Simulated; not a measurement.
**What other settings do to the phonons of CsHfI3 (built on the sites of a database entry of CsSnBr3)**

Which inputs matter for the phonons of CsHfI3 (built on the sites of a database entry of CsSnBr3), and which break the run?

Calculated with an electronic-structure code; DFT PBE, scalar-relativistic, plane waves, norm-conserving pseudopotentials.

Most raw output is cut from this account.

The structure was built from a prototype and need not be the compound's stable phase.

### Step 1. Starting point

The structure is cubic, space group Pm-3m (No. 221). Conventional cell: a = 5.845 Å, b = 5.845 Å, c = 5.845 Å, α = 90.00°, β = 90.00°, γ = 90.00°. Nearest to Cs lie 12 I at 4.13 Å. Nearest to Hf lie 6 I at 2.92 Å. Nearest to I lie 2 Hf at 2.92 Å and 4 Cs at 4.13 Å. Farther neighbours and most contacts between anions are not listed.

### Step 2. Linear response at the zone centre

The cell comes from relaxations at this level that are not shown. The zone centre comes first: it holds the modes that light can see, as far as symmetry allows. No field response is asked, since the mesh shows no gap.

File input.yaml:

```yaml
crystal:
  lattice:
    - [5.8448919929, 0.0, 0.0]
    - [0.0, 5.8448919929, 0.0]
    - [0.0, 0.0, 5.8448919929]
  atoms:
    - { symbol: Cs, position: [0.0, 0.0, 0.0] }
    - { symbol: Hf, position: [0.5, 0.5, 0.5] }
    - { symbol: I, position: [0.5, 0.0, 0.5] }
    - { symbol: I, position: [0.5, 0.5, 0.0] }
    - { symbol: I, position: [0.0, 0.5, 0.5] }
kpoints:
  mp_grid: { grid: [6, 6, 6] }
hamiltonian:
  xc: pbe
  pseudopotentials: { kind: nc }
scf:
  occupations: { method: methfessel_paxton, width: 0.2 }
output:
  eigenvalues: true
phonons:
  method: dfpt
```

On the command line:

```console
$ dft run input.yaml --threads 8 --pin off --max-ram 14336MiB --backend cpu --events-out ev --progress --plain --runs-dir out
```

Elapsed: 2.8 min, on 8 threads of Arm Neoverse V1, shared host; peak memory 8.1 GiB.

This step gave:

| Property | Result |
| --- | --- |
| volume per atom | 39.94 Å³ |
| gap on the k-mesh | 0 eV |
| sum-rule residual before enforcement | 1.69e-4 eV/Å² |
| point group | m-3m |
| highest optical mode at the zone centre (no LO-TO term) | 141.9 cm⁻¹ |
| lowest optical zone-centre mode | 31.45 cm⁻¹ |

Patterns of degenerate modes are one choice out of their space. Modes at Γ, with each element's share of the kinetic energy:

```
mode  frequency (cm⁻¹)  symmetry  Cs %  Hf %  I %
   1               0.0  acoustic    19    26   55
   2               0.0  acoustic    19    26   55
   3               0.0  acoustic    19    26   55
   4              31.4       T1u    70    19   10
   5              31.4       T1u    70    19   10
   6              31.4       T1u    70    19   10
   7              40.4       T2u     0     0  100
   8              40.4       T2u     0     0  100
   9              40.4       T2u     0     0  100
  10              55.5       T1u    10    22   68
  11              55.5       T1u    10    22   68
  12              55.5       T1u    10    22   68
  13             141.9       T1u     0    33   67
  14             141.9       T1u     0    33   67
  15             141.9       T1u     0    33   67
```

Displacements in mode 5 (31.4 cm⁻¹), the largest set to 1:
```
Cs1  1.00 -0.02 -0.19
Hf2 -0.45  0.01  0.08
I3  -0.01  0.01  0.00
I4  -0.01  0.00  0.07
I5  -0.39  0.00  0.00
```

Displacements in mode 12 (55.5 cm⁻¹), the largest set to 1:
```
Cs1 -0.57  0.03 -0.01
Hf2 -0.71  0.04 -0.02
I3   1.00  0.02  0.02
I4   1.00 -0.05 -0.01
I5  -0.41 -0.05  0.02
```

Before it was imposed, the acoustic sum rule was missed by 1.7e-4 eV/Å². Small misses are needed for a sound result but don't prove that mesh and cutoff are converged. The lowest optical mode is real, 31.4 cm⁻¹.

### Step 3. The dispersion

Stability and thermal properties need the whole zone. Linear response on a 2×2×2 q mesh gives force constants as far as a supercell of that size would.

Edit input.yaml of step 2 so:

```diff
@@ -22 +22,8 @@
   method: dfpt
+  qmesh: [2, 2, 2]
+  temperatures: { t_max: 1000, t_step: 50 }
+  qpath:
+    path:
+      - [[0.0, 0.0, 0.0], [0.0, 0.5, 0.0], [0.5, 0.5, 0.0], [0.0, 0.0, 0.0], [0.5, 0.5, 0.5], [0.0, 0.5, 0.0]]
+      - [[0.5, 0.5, 0.5], [0.5, 0.5, 0.0]]
+    npoints: 10
```

Run time: 17 min. Hardware: 8 threads; peak memory 5.9 GiB.

This step gave:

```
sum-rule residual before enforcement                       : 3.91e-4 eV/Å²
lowest frequency on the path                               : 0 cm⁻¹
highest frequency on the path or at a solved wavevector    : 142.5 cm⁻¹
mean frequency                                             : 60.4 cm⁻¹
Debye temperature (second moment)                          : 133 K
logarithmic mean frequency                                 : 51.1 cm⁻¹
lowest optical zone-centre mode                            : 31.47 cm⁻¹
lowest mode on the q mesh (acoustic modes at Γ apart)      : 17.18 cm⁻¹
zero-point energy per atom                                 : 11.23 meV
heat capacity at 300 K                                     : 24.7 J/(mol atoms K)
vibrational entropy at 300 K                               : 60.15 J/(mol atoms K)
edges of the widest gap between branches, on path and mesh : 67.2, 127 cm⁻¹
```

Frequencies (cm⁻¹) solved at each irreducible wavevector; negative means imaginary. Frequencies by wavevector, by row:

```
q in reciprocal lattice units  star  mode 1  mode 2  mode 3  mode 4  mode 13  mode 14  mode 15
                        0 0 0     1       0       0       0    31.5    141.9    141.9    141.9
                     0 0 -0.5     3    27.9    27.9    28.2    28.2    130.2    136.5    136.5
                  0 -0.5 -0.5     3    18.1    32.3    33.5    33.5      127    130.8    136.7
               -0.5 -0.5 -0.5     1    17.2    17.2    17.2    31.1    128.7    128.7    142.5
```

Symmetry leaves 4 wavevectors to solve. The lowest mode among them, the acoustic zeros apart, lies at q = (-0.5, -0.5, -0.5) and is real, 17.2 cm⁻¹.

### Step 4. Test: another q mesh

The change under test: another q mesh. The response couples k to k + q. Against the base run the input also has a cap on SCF iterations.

Edit input.yaml of step 3 so:

```diff
@@ -18,2 +18,3 @@
   occupations: { method: methfessel_paxton, width: 0.2 }
+  max_iter: 100
 output:
@@ -22,3 +23,3 @@
   method: dfpt
-  qmesh: [2, 2, 2]
+  qmesh: [5, 5, 5]
   temperatures: { t_max: 1000, t_step: 50 }
```

It took 50 s on 8 threads; peak memory 4.7 GiB.

The run ended with an error after its SCF cycle had converged; no result of it is taken.

The fault put into the input: a q mesh that the k mesh doesn't hold.

### Step 5. Test: a typed displacement of 0.0005 Å

The change under test: a typed displacement of 0.0005 Å. A short step drowns in force noise and a long one picks up anharmonic terms. Against the base run the input also has finite displacements, to which this key belongs, in place of linear response, in the unit cell.

input.yaml, the sections that differ from step 4:

```yaml
scf:
  occupations: { method: methfessel_paxton, width: 0.2 }
phonons:
  method: fd
  supercell: [1, 1, 1]
  amplitude: 0.0005
# crystal, kpoints, hamiltonian, output: as in step 4
```

Wall time 64 s (8 threads); peak memory 2.4 GiB; 8.2 min of CPU time.

Numbers from this step:

```yaml
sum_rule_residual_before_enforcement: 0.002938 eV/Å²
lowest_optical_zone_centre_mode: 31.44 cm⁻¹
```

Patterns of degenerate modes are one choice out of their space. The modes at Γ (shares of kinetic energy by element, %):

(Unchanged from step 2.)

With finite displacements and a typed displacement of 0.0005 Å in place of linear response, the modes at Γ move by less than 0.1 cm⁻¹.

### Step 6. Summary of results

```yaml
highest_optical_mode_at_the_zone_centre_no_lo_to_term_base: 142 cm⁻¹
lowest_optical_zone_centre_mode_base: 31.5 cm⁻¹
highest_optical_mode_at_the_zone_centre_no_lo_to_term_a_typed_displacement_of_0p0005_a: 142 cm⁻¹
lowest_optical_zone_centre_mode_a_typed_displacement_of_0p0005_a: 31.4 cm⁻¹
```

**Reading.** With another q mesh the run ended with an error: a q mesh that the k mesh doesn't hold. With finite displacements and a typed displacement of 0.0005 Å in place of linear response, the modes at Γ move by less than 0.1 cm⁻¹. With no gap, or one that is small against the smearing, the frequencies hang on the k mesh and the smearing, most of all near Kohn anomalies. Spin-orbit coupling is left out, which can matter for the heavy elements here. A phonon run warned that its eigensolver left some bands unconverged in a pass. The starting cell was built on a prototype and not taken from a measurement, so the phase need not exist. These are harmonic frequencies at zero temperature: anharmonic shifts, linewidths and thermal expansion are left out.

[Logs are printed without paths, hosts, clocks, repeated set-up lines and the standing remarks that a program may print on its own settings, such as how far it seeks lower states.]

[Hosts, paths, dates, database ids (printed as entryN), source tags and the programs' standing remarks are cut or masked in the printed files.]
